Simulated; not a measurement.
# A low-energy model for SrMnO3 (cubic perovskite) (Pm-3m): bands, U and J

How strongly is the local Coulomb interaction screened in SrMnO3 (cubic perovskite) (Pm-3m)?

Method: non-magnetic LDA, then constrained RPA, plane waves, PAW.

**1. Set-up**

Symmetry: Pm-3m, No. 221, cubic system. Conventional cell: a = 3.704 Å, b = 3.704 Å, c = 3.704 Å, α = 90.00°, β = 90.00°, γ = 90.00°. Nearest to Sr lie 12 O at 2.62 Å. Mn has 6 O at 1.85 Å nearest. Nearest to O lie 2 Mn at 1.85 Å and 4 Sr at 2.62 Å. Farther neighbours and most contacts between anions are not listed.

The structure was relaxed with LDA. The structure type comes from a generator and need not be one that this composition takes. The structure was generated from a model, not taken from a measurement. The runs that relaxed it are not among those shown. The program's search for lower electronic states was switched off, so nothing shows that the state found is the lowest. The default PAW set here is soft_2. Its files were made with PBE.

**2. LDA bands and orbital weights**

This step: DFT, LDA, plane waves, PAW.

input.yaml reads:

```yaml
crystal:
  lattice:
    - [0.0, -3.70351263, 0.0]
    - [0.0, 0.0, 3.70351263]
    - [-3.70351263, 0.0, 0.0]
  atoms:
    - { symbol: Sr, position: [0.0, 0.0, 0.0] }
    - { symbol: Mn, position: [0.5, 0.5, 0.5] }
    - { symbol: O, position: [0.5, 0.5, 0.0] }
    - { symbol: O, position: [0.5, 0.0, 0.5] }
    - { symbol: O, position: [0.0, 0.5, 0.5] }
kpoints:
  mp_grid: { grid: [6, 6, 6] }
  band_path:
    path:
      - [[0.0, 0.0, 0.0], [0.0, 0.5, 0.0], [0.5, 0.5, 0.0], [0.0, 0.0, 0.0], [0.5, 0.5, 0.5], [0.0, 0.5, 0.0]]
      - [[0.5, 0.5, 0.5], [0.5, 0.5, 0.0]]
    npoints: 10
hamiltonian:
  xc: lda
scf:
  occupations: { method: gaussian, width: 0.08 }
  n_extra_bands: 19
  max_iter: 150
  lower_state_search: "off"
output:
  eigenvalues: true
  forces: true
  stress: true
  fatbands: true
  write_density: true
  write_potential: true
  elf: true
  volumetric_format: npy
```

On the command line:

```sh
$ dft run input.yaml --threads 8 --pin off --max-ram 14745MiB --backend cpu --events-out ev --progress --plain --runs-dir out
```

Numbers of over 12 decimals in the logs are rounded to 6 here.

What it wrote:

```text
scf.n_extra_bands = 19 over 22 filled bands (N_el = 43.0): the run solves 41 bands
Engine: dft, aarch64-unknown-linux-gnu
Pseudopotentials: kind: paw
Pseudopotential: Sr, paw, valence charge 10, recommended cutoff 420 eV (normal), Sr.paw
Pseudopotential: Mn, paw, valence charge 15, recommended cutoff 420 eV (normal), Mn.paw
Pseudopotential: O, paw, valence charge 6, recommended cutoff 420 eV (normal), O.paw
Functional definition: SPW92
  exchange = slater_x
  correlation = pw_c
Crystal: 5 atoms, lattice volume = 50.797 Å³
Basis set: ecut = 420 eV, 1021 PW (Γ)
Bands: 41, of which v1, the nominal top of the filled ones, is band 22 counted from 1 (21 counted from 0)
Symmetry: 48 space group operations
Space group: Pm-3m (ITA 221), of the structure as read, at distance tolerance 3.7e-5 Å
k-points: 20 of 216
Non-local potential: Sr, projectors of the file, l = 0: 3, l = 1: 2, l = 2: 2
Non-local potential: Mn, projectors of the file, l = 0: 3, l = 1: 2, l = 2: 3, l = 3: 1
Non-local potential: O, projectors of the file, l = 0: 2, l = 1: 2, l = 2: 1
PAW form: soft (Blöchl's): semilocal exchange-correlation on the pseudo side does not see the compensation charge
PAW frozen core: Sr, regenerated for the run's functional, and the local potential with it (the file was generated under x = pbe(κ = 0.804, μ = 0.219515), c = pbe(β = 0.066725))
PAW frozen core: Mn, regenerated for the run's functional, and the local potential with it (the file was generated under x = pbe(κ = 0.804, μ = 0.219515), c = pbe(β = 0.066725))
PAW frozen core: O, regenerated for the run's functional, and the local potential with it (the file was generated under x = pbe(κ = 0.804, μ = 0.219515), c = pbe(β = 0.066725))
PAW one-centre angular grid: Sr, 110 points (default); XC on 64 Gauss nodes
PAW one-centre angular grid: Mn, 590 points (default); XC on 64 Gauss nodes
PAW one-centre angular grid: O, 110 points (default); XC on 64 Gauss nodes
Initial density: superposition of atomic densities (neutral atoms: chi_scale 0, normalization atom), corrected by the library's trained network
Initial wavefunctions: pseudopotential atomic-orbital guess
Functional: x = slater, c = lda
SCF iter   1: F=—  HF=-8955.129935 eV  |F-HF|=—  |Δ(HF+E_count)|=         —  Δρ=2.04e-2  dr2=1.87e-1  ethr=1.77e-3  ⟨swp⟩=7.8  Hψ=4015  notcnv=0  defer=176
preconditioner: auto → Kerker (q_TF=auto, 2.654 Å⁻¹)  [metal: Δε(μ)=0.028 eV  Ē_g=20.252 eV  σ=0.080 eV  W_gap=0.19  n_scr=18 (ndim 8)  ℏωp=29.9 eV  f_vac=0.000  D(μ)=10.55/eV (n_scr^D=202)]
SCF iter   2: F=—  HF=-8955.102213 eV  |F-HF|=—  |Δ(HF+E_count)|=   2.77e-2  Δρ=1.15e-2  dr2=6.60e-2  ethr=4.36e-4  ⟨swp⟩=1.9  Hψ=1082  notcnv=0  defer=202
SCF iter   3: F=—  HF=-8955.089593 eV  |F-HF|=—  |Δ(HF+E_count)|=   1.26e-2  Δρ=1.43e-3  dr2=5.40e-4  ethr=1.53e-4  ⟨swp⟩=2.1  Hψ=951  notcnv=0  defer=202
SCF iter   4: F=—  HF=-8955.089492 eV  |F-HF|=—  |Δ(HF+E_count)|=   1.01e-4  Δρ=4.04e-4  dr2=1.05e-4  ethr=1.26e-6  ⟨swp⟩=2.4  Hψ=892  notcnv=0  defer=202
SCF iter   5: F=—  HF=-8955.089470 eV  |F-HF|=—  |Δ(HF+E_count)|=   2.12e-5  Δρ=1.16e-4  dr2=1.59e-5  ethr=2.44e-7  ⟨swp⟩=1.4  Hψ=670  notcnv=0  defer=202
SCF iter   6: F=—  HF=-8955.089457 eV  |F-HF|=—  |Δ(HF+E_count)|=   1.36e-5  Δρ=3.67e-5  dr2=7.82e-7  ethr=3.70e-8  ⟨swp⟩=2.2  Hψ=824  notcnv=0  defer=202
SCF iter   7: F=-8955.089457 eV  HF=-8955.089457 eV  |F-HF|=1.69e-8  |Δ(HF+E_count)|=   1.37e-7  Δρ=7.66e-6  dr2=2.84e-8  ethr=2.33e-10  ⟨swp⟩=17.6  Hψ=6678  notcnv=0
SCF 1 converged in 7 iterations: F = -8955.089457 eV  dr2 = 2.84e-8
  greatest PAW one-centre occupation: 1.000 electrons in one spin orbital (limit 2), on the Mn atom at site 1 (counted from 0), in its partial waves of l = 0
NSCF: frozen V_eff on 62 k-points
SCF converged after 7 iterations
Free energy (F): -8955.089457 eV
Harris-Foulkes:  -8955.089457 eV  (|F-HF|=1.69e-8)
Internal energy: -8955.058117 eV  (E = F + TS)
E sigma→0 (E₀):  -8955.073787 eV
Entropy (-TS):   -0.031339 eV (-6.268 meV/atom)
Fermi energy:    12.953076 eV
--- Per-component energies (eV) ---
  E_band       = -247.879986
  E_kinetic    = 1081.176959
  E_local      = -3593.341134  (includes V_loc(G=0)·N_el)
  E_nonlocal   = 594.234138
  E_hartree    = 1351.605156
  E_xc         = -506.986758
  E_vxc        = -593.346732  (∫ρ·V_xc dr)
  E_paw        = -4273.654787  (= ΣΔE_a)
  E_vpaw       = -439.822061  (= ΣTr[D̂ρ^β])
  E_aug_tail   = 0.007568  (compensation charges beyond the density's cutoff)
  E_ewald      = -3609.068112
  E_core_change = 0.968853  (= ΣΔE_core)
  E_smearing   = -0.031339  (= −TS)
  E_closure    = -0.000000  (closes the sum)
  Σ components = -8955.089457   (vs F -8955.089457, Δ=0.00e0)
--- Forces (eV/Å), atoms counted from 1 ---
  atom   1  Sr     0.00000000    -0.00000000    -0.00000000
  atom   2  Mn    -0.00000000     0.00000000    -0.00000000
  atom   3  O     -0.00000000    -0.00000000     0.00000000
  atom   4  O     -0.00000000    -0.00000000     0.00000000
  atom   5  O     -0.00000000     0.00000000     0.00000000
  max |Σ_I F_I| component: 1.15e-28 eV/Å
--- Stress (GPa, compression-positive) ---
        0.106164       0.000000       0.000000
        0.000000       0.106164       0.000000
        0.000000       0.000000       0.106164
  P = ⅓ Tr σ = 0.1062 GPa (1.062 kbar)
--- Band table (eV; the first three rows and the last of 20) ---
  k-point 0: bands = [... 18 lower, 11.0899, 11.0899, 11.1555, 11.1555, 11.1555, 13.0039, 13.0039, 17.2459, ... 15 higher]
  k-point 1: bands = [... 18 lower, 10.8197, 10.8197, 11.1097, 12.0549, 12.0549, 13.0139, 14.0030, 17.7857, ... 15 higher]
  k-point 2: bands = [... 18 lower, 10.6208, 10.6208, 11.1499, 12.9463, 12.9463, 13.0266, 15.1575, 18.9683, ... 15 higher]
  k-point 19: bands = [... 18 lower, 11.5930, 11.5930, 13.6751, 13.6751, 13.6751, 17.6621, 17.6621, 19.3490, ... 15 higher]
```

Run time: 1.2 s. Hardware: 8 threads of Arm Neoverse V2, shared host; peak memory 0.4 GiB.

Numbers from this step:

```yaml
pressure: 0.1062 GPa
```

Electronic bands along the path, in eV, zero at the Fermi level:

```csv
point,band 18,band 19,band 20,band 21,band 22,band 23,band 24,band 25
Γ,-1.86,-1.86,-1.86,-1.80,-1.80,-1.80,0.05,0.05
halfway,-3.28,-2.24,-2.24,-1.82,-0.41,-0.41,0.07,1.69
X,-3.81,-2.42,-2.42,-1.78,0.08,0.35,0.35,2.64
halfway,-3.49,-3.09,-2.19,-0.50,0.24,0.28,0.98,3.64
M,-3.04,-3.04,-1.47,0.23,0.23,0.38,1.22,4.70
halfway,-3.22,-2.92,-2.25,-0.50,-0.42,-0.31,0.85,2.69
Γ,-1.86,-1.86,-1.86,-1.80,-1.80,-1.80,0.05,0.05
halfway,-2.50,-2.50,-2.11,-0.28,-0.14,-0.14,2.67,2.67
R,-1.36,-1.36,-1.36,0.72,0.72,0.72,4.71,4.71
halfway,-2.54,-2.31,-2.06,-0.08,0.29,0.39,2.63,3.87
X,-3.81,-2.42,-2.42,-1.78,0.08,0.35,0.35,2.64
jump to R,-1.36,-1.36,-1.36,0.72,0.72,0.72,4.71,4.71
halfway,-2.15,-2.15,-1.42,0.44,0.44,0.54,3.14,4.71
M,-3.04,-3.04,-1.47,0.23,0.23,0.38,1.22,4.70
```

Of the projections kept (Mn 3d, O 2p), the largest for each band there; the rest of the weight can lie on other orbitals:

```
point     band 18     band 19     band 20     band 21     band 22     band 23     band 24     band 25
    Γ  Mn 3d 0.99  Mn 3d 0.99  Mn 3d 0.99   O 2p 0.98   O 2p 0.98   O 2p 0.98  Mn 3d 0.84  Mn 3d 0.84
    X   O 2p 0.92   O 2p 0.98   O 2p 0.98  Mn 3d 1.00  Mn 3d 0.85  Mn 3d 0.60  Mn 3d 0.60  Mn 3d 0.57
    M   O 2p 0.94   O 2p 0.94   O 2p 0.99  Mn 3d 0.65  Mn 3d 0.65  Mn 3d 0.72  Mn 3d 0.71   O 2p 0.52
    Γ  Mn 3d 0.99  Mn 3d 0.99  Mn 3d 0.99   O 2p 0.98   O 2p 0.98   O 2p 0.98  Mn 3d 0.84  Mn 3d 0.84
    R   O 2p 1.00   O 2p 1.00   O 2p 1.00  Mn 3d 0.66  Mn 3d 0.66  Mn 3d 0.66   O 2p 0.52   O 2p 0.52
    X   O 2p 0.92   O 2p 0.98   O 2p 0.98  Mn 3d 1.00  Mn 3d 0.85  Mn 3d 0.60  Mn 3d 0.60  Mn 3d 0.57
```

Electrostatic potential energy in the ac plane at fractional y = 0.500, with atoms of Mn and O within 0.2 Å of it. With pseudopotentials it is smooth inside the atoms' cores, unlike the true potential.

Ten even steps from '_' (-45 eV) to '@' (16 eV), each cell a mean:
```
@@@@@@@@@@++::..--**@@@@@@@@
@@@@@@@@@@##====++%%@@@@@@@@
@@@@@@@@@@@@%%##%%@@@@@@@@@@
@@@@@@@@@@##******%%@@@@@@@@
++**%%@@##++::::--++%%@@%%**
::--**%%**::____..--**%%++--
__..==##++..______::**##==..
..::++%%++::______::**%%==::
==++%%%%##==::..::++##@@##++
%%@@@@@@%%##++++**##@@@@@@@@
@@@@@@@@@@%%%%##%%@@@@@@@@@@
@@@@@@@@@@%%++==**%%@@@@@@@@
@@@@@@@@@@++::..--**@@@@@@@@
@@@@@@@@%%==..__::++@@@@@@@@
```
Columns run along a (3.7 Å; values clipped at the 3rd and 97th percentile), rows up along c (3.7 Å). Atoms in or near the plane, at fractional coordinates: Mn at (0.50, 0.50), O at (0.50, 0.00), O at (0.00, 0.50).

ELF in the ac plane at fractional y = 0.500, with atoms of Mn and O within 0.2 Å of it. It is the smooth field of the valence electrons, not physical close to the nuclei.

Ten even steps from '_' (0.02) to '@' (0.88), each cell a mean:
```
______==%%@@##**%%@@##--____
______::**%%%%%%%%%%++..____
==::....::==****++==::__..--
%%##==........::......::++##
@@@@##--..--==++==::..==%%@@
##%%%%==::++%%%%##==..++%%%%
--**%%==::**@@@@%%++::**%%**
**##%%==::++%%@@%%==..**%%##
@@@@%%--..--++**++--..==%%@@
%%##++......::::::....::**%%
++==::....--======--....::==
..____::++%%%%%%%%##==..____
______==##@@##**%%@@##::____
____..++%%@@**--##@@%%==____
```
Columns run along a (3.7 Å), rows up along c (3.7 Å). Atoms in or near the plane, at fractional coordinates: Mn at (0.50, 0.50), O at (0.50, 0.00), O at (0.00, 0.50).

(Part 1 of 2 ends here.)

[Paths, hosts, dates, memory and timing lines, banners, echoed tables and standing remarks are left out of the program output.]

[Logs are printed without paths, hosts, clocks, repeated set-up lines and the standing remarks that a program may print on its own settings, such as how far it seeks lower states.]

[Runs of the session that timed out or met a known fault of the program may be left out.]

[Hosts, paths, dates, database ids (printed as entryN), source tags and the programs' standing remarks are cut or masked in the printed files.]
